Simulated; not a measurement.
## I(V) of Re(0001) / 4.5 Å vacuum / Ru(0001)

Do two unlike metals across vacuum rectify? Test case: Re(0001) / 4.5 Å vacuum / Ru(0001).

Method: plane-wave DFT, PBEsol, PAW files; density and current solved under bias between two reservoirs (Landauer), atoms on ideal sites; PAW set soft_1, in the first sound run; inputs show where later runs differ.

## 1. The starting structure

The cell holds 23 atoms: 11 Re and 12 Ru. Cell: a = 2.761 Å, b = 2.761 Å, c = 63.412 Å, α = 90.0°, β = 90.0°, γ = 120.0°. It derives from Re and Ru. Regions: left lead, 11 atoms (11 Re); right lead, 12 atoms (12 Ru). Vacuum lies along c.

## 2. The bias sweep

The density is solved on a 8×8 mesh with one point along the slab's normal, since vacuum closes the cell; the transmission takes a finer 18×18 mesh, because tunnelling weighs small parts of the zone. The current is taken at 300 K, and the energy step of 0.036 eV resolves that Fermi function; the density is filled with the wider smearing of 0.1 eV, which the coarser mesh needs. The outer part of each lead acts as a reservoir. Both signs of the bias are run because the two electrodes differ.

The input, input.yaml:

```yaml
crystal:
  lattice:
    - [2.7608, 0.0, 0.0]
    - [-1.3804, 2.3909229348, 0.0]
    - [0.0, 0.0, 63.4124637116]
  atoms:
    - { symbol: Re, position: [0.3333333333, 0.6666666667, 0.1103883935] }
    - { symbol: Re, position: [0.6666666667, 0.3333333333, 0.145540789] }
    - { symbol: Re, position: [0.3333333333, 0.6666666667, 0.1806931844] }
    - { symbol: Re, position: [0.6666666667, 0.3333333333, 0.2158455799] }
    - { symbol: Re, position: [0.3333333333, 0.6666666667, 0.2509979753] }
    - { symbol: Re, position: [0.6666666667, 0.3333333333, 0.2861503707] }
    - { symbol: Re, position: [0.3333333333, 0.6666666667, 0.3213027662] }
    - { symbol: Re, position: [0.6666666667, 0.3333333333, 0.3564551616] }
    - { symbol: Re, position: [0.3333333333, 0.6666666667, 0.391607557] }
    - { symbol: Re, position: [0.6666666667, 0.3333333333, 0.4267599525] }
    - { symbol: Re, position: [0.3333333333, 0.6666666667, 0.4619123479] }
    - { symbol: Ru, position: [0.3333333333, 0.6666666667, 0.5328763152] }
    - { symbol: Ru, position: [0.6666666667, 0.3333333333, 0.5653067962] }
    - { symbol: Ru, position: [0.3333333333, 0.6666666667, 0.5977372772] }
    - { symbol: Ru, position: [0.6666666667, 0.3333333333, 0.6301677583] }
    - { symbol: Ru, position: [0.3333333333, 0.6666666667, 0.6625982393] }
    - { symbol: Ru, position: [0.6666666667, 0.3333333333, 0.6950287203] }
    - { symbol: Ru, position: [0.3333333333, 0.6666666667, 0.7274592013] }
    - { symbol: Ru, position: [0.6666666667, 0.3333333333, 0.7598896824] }
    - { symbol: Ru, position: [0.3333333333, 0.6666666667, 0.7923201634] }
    - { symbol: Ru, position: [0.6666666667, 0.3333333333, 0.8247506444] }
    - { symbol: Ru, position: [0.3333333333, 0.6666666667, 0.8571811254] }
    - { symbol: Ru, position: [0.6666666667, 0.3333333333, 0.8896116065] }
kpoints:
  mp_grid: { grid: [8, 8, 1] }
hamiltonian:
  xc: pbesol
  pseudopotentials: { kind: paw, paw: { folder: soft_1 }, xc_functional: pbe }
scf:
  occupations: { method: fermi_dirac, width: 0.1 }
  max_iter: 80
output:
  current_voltage:
    leads: [[4, 6], [16, 18]]
    bias: [0.5, -0.5, 1.0, -1.0]
    kmesh: [18, 18]
    de: 0.036
    electrode_ends: [10, 11]
  write_potential: true
  write_density: true
  volumetric_format: npy
  elf: true
```

Started as:

```
> dft run input.yaml --threads 4 --pin off --max-ram 15360MiB --backend cpu --events-out ev --progress --plain --runs-dir out
```

Numbers of over 12 decimals in the logs are rounded to 6 here.

Log:

```text
Engine: dft, aarch64-unknown-linux-gnu
Pseudopotentials: kind: paw
Pseudopotential: Re, paw, valence charge 15, recommended cutoff 420 eV (normal), soft_1/Re.paw
Pseudopotential: Ru, paw, valence charge 16, recommended cutoff 420 eV (normal), soft_1/Ru.paw
Functional definition: PBEsol
  exchange = pbesol_x
  correlation = pbesol_c
Crystal: 23 atoms, lattice volume = 418.577 Å³
Basis set: ecut = 420 eV, 8149 PW (Γ)
Bands: 215, of which v1, the nominal top of the filled ones, is band 179 counted from 1 (178 counted from 0)
Symmetry: 6 space group operations
Space group: P3m1 (ITA 156), of the structure as read, at distance tolerance 7.5e-5 Å
k-points: 10 of 64 (time reversal used)
Non-local potential: Re, projectors of the file, l = 0: 3, l = 1: 2, l = 2: 2, l = 3: 1
Non-local potential: Ru, projectors of the file, l = 0: 3, l = 1: 2, l = 2: 2, l = 3: 1
PAW form: soft (Blöchl's): semilocal exchange-correlation on the pseudo side does not see the compensation charge
PAW frozen core: Re, regenerated for the run's functional, and the local potential with it (the file was generated under x = pbe(κ = 0.804, μ = 0.219515), c = pbe(β = 0.066725))
PAW frozen core: Ru, regenerated for the run's functional, and the local potential with it (the file was generated under x = pbe(κ = 0.804, μ = 0.219515), c = pbe(β = 0.066725))
PAW one-centre angular grid: Re, 590 points (default); XC on 64 Gauss nodes
PAW one-centre angular grid: Ru, 590 points (default); XC on 64 Gauss nodes
Initial wavefunctions: pseudopotential atomic-orbital guess
Functional: x = pbesol(κ = 0.804, μ = 0.123457), c = pbesol(β = 0.046)
SCF iter   1: F=—  HF=-187934.207599 eV  |F-HF|=—  |Δ(HF+E_count)|=         —  Δρ=1.20e-1  dr2=5.08e3  ethr=3.10e-3  ⟨swp⟩=7.3  Hψ=8407  notcnv=0  defer=2
preconditioner: auto → LDOS  [metal: Δε(μ)=0.052 eV  Ē_g=5.536 eV  σ=0.100 eV  W_gap=0.13  n_scr=94 (ndim 8)  ℏωp=23.9 eV  f_vac=0.188  D(μ)=16.05/eV (n_scr^D=70)  β→1.0]
SCF iter   2: F=—  HF=-187929.686979 eV  |F-HF|=—  |Δ(HF+E_count)|=    4.52e0  Δρ=1.12e-1  dr2=1.08e3  ethr=3.10e-3  ⟨swp⟩=4.0  Hψ=5828  notcnv=0  defer=35
SCF iter   3: F=—  HF=-187915.616876 eV  |F-HF|=—  |Δ(HF+E_count)|=    1.41e1  Δρ=1.24e-2  dr2=1.44e1  ethr=3.10e-3  ⟨swp⟩=3.0  Hψ=5472  notcnv=0  defer=56
SCF iter   4: F=—  HF=-187915.393315 eV  |F-HF|=—  |Δ(HF+E_count)|=   2.24e-1  Δρ=3.81e-3  dr2=1.21e0  ethr=3.10e-3  ⟨swp⟩=2.1  Hψ=2774  notcnv=0  defer=54
SCF iter   5: F=—  HF=-187915.353648 eV  |F-HF|=—  |Δ(HF+E_count)|=   3.97e-2  Δρ=1.67e-3  dr2=5.17e-1  ethr=3.40e-4  ⟨swp⟩=2.2  Hψ=3388  notcnv=0  defer=47
SCF iter   6: F=—  HF=-187915.351771 eV  |F-HF|=—  |Δ(HF+E_count)|=   1.88e-3  Δρ=6.22e-4  dr2=2.96e-2  ethr=1.45e-4  ⟨swp⟩=1.3  Hψ=2115  notcnv=0  defer=47
SCF iter   7: F=—  HF=-187915.351117 eV  |F-HF|=—  |Δ(HF+E_count)|=   6.54e-4  Δρ=1.87e-4  dr2=1.04e-3  ethr=8.29e-6  ⟨swp⟩=1.8  Hψ=2689  notcnv=0  defer=47
SCF iter   8: F=—  HF=-187915.351177 eV  |F-HF|=—  |Δ(HF+E_count)|=   5.99e-5  Δρ=6.61e-5  dr2=2.86e-4  ethr=2.92e-7  ⟨swp⟩=2.0  Hψ=3100  notcnv=0  defer=47
SCF iter   9: F=—  HF=-187915.351185 eV  |F-HF|=—  |Δ(HF+E_count)|=   8.11e-6  Δρ=2.54e-5  dr2=1.81e-5  ethr=8.00e-8  ⟨swp⟩=2.0  Hψ=2785  notcnv=0  defer=47
SCF iter  10: F=—  HF=-187915.352290 eV  |F-HF|=—  |Δ(HF+E_count)|=   1.11e-3  Δρ=8.86e-6  dr2=2.55e-6  ethr=5.07e-9  ⟨swp⟩=2.8  Hψ=3499  notcnv=0  defer=47
SCF iter  11: F=—  HF=-187915.352291 eV  |F-HF|=—  |Δ(HF+E_count)|=   9.50e-8  Δρ=4.37e-6  dr2=2.53e-7  ethr=7.15e-10  ⟨swp⟩=2.2  Hψ=3010  notcnv=0  defer=47
SCF iter  12: F=-187915.352291 eV  HF=-187915.352291 eV  |F-HF|=3.02e-8  |Δ(HF+E_count)|=   2.62e-8  Δρ=1.78e-6  dr2=4.73e-8  ethr=2.80e-11  ⟨swp⟩=11.0  Hψ=6532  notcnv=0
SCF 1 converged in 12 iterations: F = -187915.352291 eV  dr2 = 4.73e-8
  greatest PAW one-centre occupation: 1.000 electrons in one spin orbital (limit 2), on the Ru atom at site 13 (counted from 0), in its partial waves of l = 0
bias +0 V, iteration  1: dr2 2.23e-1 eV, mean Fermi level 17.1760 eV
bias +0 V, iteration  2: dr2 4.84e-3 eV, mean Fermi level 17.1770 eV
bias +0 V, iteration  3: dr2 1.32e-3 eV, mean Fermi level 17.1772 eV
bias +0 V, iteration  4: dr2 2.24e-4 eV, mean Fermi level 17.1778 eV
bias +0 V, iteration  5: dr2 1.08e-5 eV, mean Fermi level 17.1782 eV
bias +0 V, iteration  6: dr2 5.34e-7 eV, mean Fermi level 17.1783 eV
bias +0 V, iteration  7: dr2 4.94e-8 eV, mean Fermi level 17.1784 eV
bias +0.5 V, iteration  1: dr2 4.95e2 eV, mean Fermi level 17.2059 eV
bias +0.5 V, iteration  2: dr2 8.59e1 eV, mean Fermi level 17.1892 eV
bias +0.5 V, iteration  3: dr2 2.96e0 eV, mean Fermi level 17.1873 eV
bias +0.5 V, iteration  4: dr2 4.05e-3 eV, mean Fermi level 17.1856 eV
bias +0.5 V, iteration  5: dr2 8.66e-4 eV, mean Fermi level 17.1862 eV
bias +0.5 V, iteration  6: dr2 4.83e-4 eV, mean Fermi level 17.1867 eV
bias +0.5 V, iteration  7: dr2 6.51e-5 eV, mean Fermi level 17.1865 eV
bias +0.5 V, iteration  8: dr2 3.50e-6 eV, mean Fermi level 17.1864 eV
bias +0.5 V, iteration  9: dr2 4.58e-7 eV, mean Fermi level 17.1864 eV
bias +0.5 V, iteration 10: dr2 4.41e-8 eV, mean Fermi level 17.1864 eV
bias -0.5 V, iteration  1: dr2 2.06e0 eV, mean Fermi level 17.1693 eV
bias -0.5 V, iteration  2: dr2 1.59e-1 eV, mean Fermi level 17.1688 eV
bias -0.5 V, iteration  3: dr2 8.08e-3 eV, mean Fermi level 17.1698 eV
bias -0.5 V, iteration  4: dr2 2.67e-4 eV, mean Fermi level 17.1695 eV
bias -0.5 V, iteration  5: dr2 2.26e-5 eV, mean Fermi level 17.1695 eV
bias -0.5 V, iteration  6: dr2 7.68e-7 eV, mean Fermi level 17.1695 eV
bias -0.5 V, iteration  7: dr2 1.79e-7 eV, mean Fermi level 17.1695 eV
bias -0.5 V, iteration  8: dr2 2.28e-8 eV, mean Fermi level 17.1695 eV
bias +1 V, iteration  1: dr2 5.19e0 eV, mean Fermi level 17.1909 eV
bias +1 V, iteration  2: dr2 7.68e-1 eV, mean Fermi level 17.1914 eV
bias +1 V, iteration  3: dr2 5.38e-2 eV, mean Fermi level 17.1923 eV
bias +1 V, iteration  4: dr2 5.05e-3 eV, mean Fermi level 17.1915 eV
bias +1 V, iteration  5: dr2 1.71e-3 eV, mean Fermi level 17.1907 eV
bias +1 V, iteration  6: dr2 1.12e-4 eV, mean Fermi level 17.1906 eV
bias +1 V, iteration  7: dr2 6.07e-6 eV, mean Fermi level 17.1905 eV
bias +1 V, iteration  8: dr2 9.83e-7 eV, mean Fermi level 17.1906 eV
bias +1 V, iteration  9: dr2 9.43e-8 eV, mean Fermi level 17.1906 eV
bias -1 V, iteration  1: dr2 2.42e0 eV, mean Fermi level 17.1772 eV
bias -1 V, iteration  2: dr2 1.78e-1 eV, mean Fermi level 17.1764 eV
bias -1 V, iteration  3: dr2 1.95e-2 eV, mean Fermi level 17.1768 eV
bias -1 V, iteration  4: dr2 1.57e-3 eV, mean Fermi level 17.1767 eV
bias -1 V, iteration  5: dr2 3.67e-4 eV, mean Fermi level 17.1756 eV
bias -1 V, iteration  6: dr2 1.87e-5 eV, mean Fermi level 17.1758 eV
bias -1 V, iteration  7: dr2 2.35e-6 eV, mean Fermi level 17.1760 eV
bias -1 V, iteration  8: dr2 1.88e-7 eV, mean Fermi level 17.1760 eV
bias -1 V, iteration  9: dr2 3.36e-8 eV, mean Fermi level 17.1760 eV
transmission: 160 of 1591 steps passed
transmission: 319 of 1591 steps passed
[...]
transmission: 1591 of 1591 steps passed
WARN: The output density's exchange-correlation potential varies sharply where the density is thin. Do not read a vacuum level from v_tot or v_xc, or from such a field of the output density. On a cell that repeats whose density bears no net charge and no dipole along the vacuum's axis use v_es (v_loc + v_h of the components); under efield.dipole_correction with no amplitude use v_es + v_field, which holds any externa [...]
SCF converged after 12 iterations
Free energy (F): -187915.352291 eV
Harris-Foulkes:  -187915.352291 eV  (|F-HF|=3.02e-8)
Internal energy: -187914.649402 eV  (E = F + TS)
E sigma→0 (E₀):  -187915.000846 eV
Entropy (-TS):   -0.702889 eV (-30.560 meV/atom)
Fermi energy:    17.170041 eV
--- Per-component energies (eV) ---
  E_band       = -3751.773549
  E_kinetic    = 11256.717922
  E_local      = -604705.720800  (includes V_loc(G=0)·N_el)
  E_nonlocal   = 5885.841543
  E_hartree    = 297347.292043
  E_xc         = -5916.903306
  E_vxc        = -5752.677956  (∫ρ·V_xc dr)
  E_paw        = -135616.525500  (= ΣΔE_a)
  E_vpaw       = -5130.518776  (= ΣTr[D̂ρ^β])
  E_aug_tail   = 0.008119  (compensation charges beyond the density's cutoff)
  E_ewald      = 243829.034426
  E_core_change = 5.606153  (= ΣΔE_core)
  E_smearing   = -0.702889  (= −TS)
  E_closure    = -0.000000  (closes the sum)
  Σ components = -187915.352291   (vs F -187915.352291, Δ=0.00e0)
--- Band table (eV; the first three rows and the last of 10) ---
  k-point 0: bands = [... 175 lower, 16.0917, 16.0917, 16.1183, 16.2384, 16.2384, 16.2948, 16.2948, 16.3754, ... 32 higher]
  k-point 1: bands = [... 175 lower, 16.0581, 16.1315, 16.1965, 16.2296, 16.2644, 16.3000, 16.3204, 16.3858, ... 32 higher]
  k-point 2: bands = [... 175 lower, 16.4874, 16.5208, 16.6478, 16.6858, 16.7744, 16.7978, 16.8222, 16.8940, ... 32 higher]
  k-point 9: bands = [... 175 lower, 17.3234, 17.7001, 17.7747, 17.8322, 17.9069, 18.1988, 18.2127, 18.2314, ... 32 higher]
--- Current–voltage curve ---
  leads      : [4, 6] from 7.00 to 29.29 and [16, 18] from 33.79 to 56.41 Å, reservoirs outside 21.19 and 42.02
  electrodes : end at 29.29 and 33.79 Å
  density    : 278 bands, filled at a thermal energy of 1.000e-1 eV; current at 300 K
  bias (V)   current (A)   every other point   every other energy   edges, levels   drop (V)   electrons moved   misfit (meV)   iterations
        +0      0.0000e0            0.0000e0             0.0000e0        0.0000e0     +0.000            0.00e0           96.5   7
      +0.5     4.3067e-6           3.3640e-6            4.3057e-6       7.0155e-9     +0.442           5.12e-3          113.8   10
      -0.5    -5.8400e-6          -5.0170e-6           -5.8537e-6       9.5637e-8     -0.416          -2.57e-3           68.8   8
        +1     9.0275e-6           7.0470e-6            9.0509e-6       1.0960e-7     +0.885           9.95e-3          126.8   9
        -1    -1.0340e-5          -1.1070e-5           -1.0345e-5       7.3178e-8     -0.857          -4.15e-3           94.6   9
  At 0 V the conductance is 8.1127e-6 S, 1.2290e14 S/m².
```

Run time: 17 min. Hardware: 4 threads of Arm Neoverse V1, shared host; peak memory 3.2 GiB; 56 min of CPU time.

In the SCF lines HF is the Harris–Foulkes energy and dr2 the Hartree energy of the density residual, in eV; the loop may stop once dr2 is under the threshold and the program's other checks hold. Hψ counts applications of the Hamiltonian.

This step gave:

```yaml
free_energy: -187915.3523 eV
energy_at_zero_smearing: -187915.0008 eV
fermi_energy: 17.17 eV
conductance_at_0_v: 1.23e14 S/m²
conductance_at_0_v_per_cell: 0.1047 G₀
current_at_0p5_v: 4.31e-6 A
voltage_drop_at_0p5_v: 0.4419 V
current_at_minus_0p5_v: -5.84e-6 A
voltage_drop_at_minus_0p5_v: -0.4157 V
current_at_1_v: 9.03e-6 A
voltage_drop_at_1_v: 0.8853 V
current_at_minus_1_v: -1.03e-5 A
voltage_drop_at_minus_1_v: -0.8573 V
cell_area: 6.601 Å²
i_v_at_the_lowest_positive_bias_per_cell: 0.1112 G₀
```

Cell area 6.601 Å². Table of current through one cell, I by bias:

```csv
bias (V),"current through one cell, I (μA)"
-1.000,-10.3
-0.500,-5.84
0.000,0
0.500,4.31
1.000,9.03
```

Curves for up to five of the biases; the window between the two Fermi levels is ±V/2. Transmission per spin, zone mean against energy, zero at the mean Fermi level; read off at these points:

```csv
energy (eV),0 V,0.5 V,-0.5 V,1 V,-1 V
-0.792,-,-,-,0.156,0.0743
-0.684,-,-,-,0.153,0.0933
-0.576,-,-,-,0.127,0.0524
-0.468,-,0.133,0.106,0.130,0.0425
-0.324,-,0.133,0.110,0.125,0.0670
-0.216,0.0913,0.127,0.0718,0.134,0.109
-0.144,0.121,0.123,0.107,0.133,0.145
-0.108,0.114,0.108,0.121,0.166,0.188
0.000,0.0896,0.0656,0.149,0.160,0.144
0.072,0.177,0.111,0.207,0.193,0.140
0.108,0.154,0.122,0.211,0.129,0.148
0.216,0.164,0.124,0.170,0.0707,0.186
0.324,-,0.152,0.186,0.0962,0.179
0.468,-,0.183,0.157,0.0383,0.163
0.576,-,-,-,0.0743,0.149
0.684,-,-,-,0.108,0.166
0.792,-,-,-,0.122,0.176
```

Table of open channels of the leads at 0 V, zone mean by energy, zero at the Fermi level:

```csv
energy (eV),channels left,channels right
-0.288,1.38,1.52
-0.252,1.36,1.52
-0.216,1.46,1.51
-0.180,1.41,1.43
-0.144,1.41,1.47
-0.108,1.28,1.41
-0.072,1.32,1.54
-0.036,1.28,1.54
0.000,1.31,1.51
0.036,1.33,1.52
0.072,1.35,1.49
0.108,1.30,1.45
0.144,1.30,1.47
0.180,1.33,1.47
0.216,1.36,1.40
0.252,1.32,1.40
0.288,1.38,1.36
```

Hartree potential energy less that at 0 V, planar mean against z:

```csv
z (Å),0.5 V (eV),-0.5 V (eV),1 V (eV),-1 V (eV)
0.0,0.00596,-0.0116,0.0148,-0.00818
2.5,0.128,-0.132,0.257,-0.249
5.0,0.241,-0.241,0.480,-0.470
7.5,0.257,-0.258,0.511,-0.501
10.0,0.257,-0.258,0.511,-0.500
12.5,0.256,-0.256,0.508,-0.498
15.0,0.251,-0.251,0.499,-0.491
17.5,0.237,-0.237,0.473,-0.474
20.0,0.238,-0.237,0.464,-0.472
22.5,0.210,-0.203,0.420,-0.433
25.0,0.219,-0.190,0.412,-0.401
27.5,0.190,-0.143,0.392,-0.349
30.0,0.191,-0.124,0.368,-0.294
32.5,-0.193,0.166,-0.338,0.234
35.0,-0.210,0.185,-0.391,0.362
37.5,-0.218,0.186,-0.423,0.362
40.0,-0.219,0.196,-0.446,0.400
42.5,-0.222,0.203,-0.448,0.424
45.0,-0.224,0.211,-0.455,0.446
47.5,-0.230,0.223,-0.467,0.471
50.0,-0.237,0.234,-0.480,0.488
52.5,-0.240,0.239,-0.485,0.496
55.0,-0.242,0.242,-0.489,0.499
57.5,-0.244,0.243,-0.490,0.500
60.0,-0.159,0.153,-0.314,0.321
62.5,-0.0385,0.0324,-0.0734,0.0800
```

Electrostatic potential energy in the ca plane at fractional y = 0.667, with atoms of Re and Ru within 0.2 Å of it. With pseudopotentials it is smooth inside the atoms' cores, unlike the true potential.

Values in eV, 5 rows by 16 columns, each cell a mean:
```
 16  13  15 -11   9  14  16  21  22  19  15  13  -9  14  15  15
 11  -4  13  -1  12   0   6  21  22  14  -2  13   2  13  -3  13
 -5 -49   5  14  14 -39 -24  19  21  -5 -55   7  16   2 -57   0
 -9 -56   3  16  14 -46 -30  18  21 -11 -63   5  17  -1 -64  -3
  7 -19  11   6  13 -12  -3  20  21   9 -19  13   9  11 -20  10
```
Columns run along c (16.0 Å, from fractional 0.37 to 0.62 of the cell; values clipped at the 3rd and 97th percentile), rows up along a (2.8 Å). Atoms in or near the plane, at fractional coordinates: Re at (0.39, 0.33), Re at (0.46, 0.33), Ru at (0.53, 0.33), Ru at (0.60, 0.33).

Valence density in the ca plane at fractional y = 0.667, with atoms of Re and Ru within 0.2 Å of it. It is the smooth field of the valence electrons, not physical close to the nuclei.

Ten even steps from '0' (0 e/Å³) to '9' (11 e/Å³), each cell a mean:
```
00000000011000000000000000000000011000000000
00000000011000000000000000000000011000000000
00011000000000011000000000001000000000011000
00233100000000134200000000034310000000244100
01466300000000366410000000169720000001498400
01466300000000366410000000169720000001598400
00244100000000144200000000135410000000255200
00011000000000011000000000011100000000011000
```
Columns run along c (16.0 Å, from fractional 0.37 to 0.62 of the cell), rows up along a (2.8 Å). Atoms in or near the plane, at fractional coordinates: Re at (0.39, 0.33), Re at (0.46, 0.33), Ru at (0.53, 0.33), Ru at (0.60, 0.33).

ELF in the ca plane at fractional y = 0.667, with atoms of Re and Ru within 0.2 Å of it. It is the smooth field of the valence electrons, not physical close to the nuclei.

Ten even steps from '0' (0.06) to '9' (0.71), each cell a mean:
```
34433443355334434444200012333232245323333332
34444443355334434454200012333332245323333332
43344344344344345432100011244433234333344333
43799634433354699731000001477753322333677533
45988934544554887951000001687763333334777733
45978834544554887951000001687763333334777733
43799634433454699831000001477753322333677633
43355334333244355422100011245433233333354333
```
Columns run along c (16.0 Å, from fractional 0.37 to 0.62 of the cell), rows up along a (2.8 Å). Atoms in or near the plane, at fractional coordinates: Re at (0.39, 0.33), Re at (0.46, 0.33), Ru at (0.53, 0.33), Ru at (0.60, 0.33).

The biased cycles converged, and the potential of a lead differs from one period to the next by at most 127 meV, more than the few hundredths of an eV wanted.

By hand: at 1 V the transmission averages 0.117 per spin between −V/2 and V/2, so I ≈ G0 T V = 7.748×10⁻⁵ S × 0.117 × 1 V = 9.1e-6 A, against 9.0e-6 A from the program's sum.

## 3. Differences of the sweep

This step: plane-wave DFT, PBEsol, PAW files; density and current solved under bias between two reservoirs (Landauer), differences of the sweep; PAW set soft_1.

Table of dI/dV by differences by bias:

```csv
bias (V),dI/dV by differences (G0 a cell)
-0.750,0.116
-0.250,0.151
0.250,0.111
0.750,0.122
```

Rectification, by row:

```csv
|V| (V),I(+V) / |I(-V)|
0.5,0.7375
1,0.8731
```

[end of part 1 of 2]

[Logs are printed without paths, hosts, clocks, repeated set-up lines and the standing remarks that a program may print on its own settings, such as how far it seeks lower states.]

[Hosts, paths, dates, database ids (printed as entryN), source tags and the programs' standing remarks are cut or masked in the printed files.]
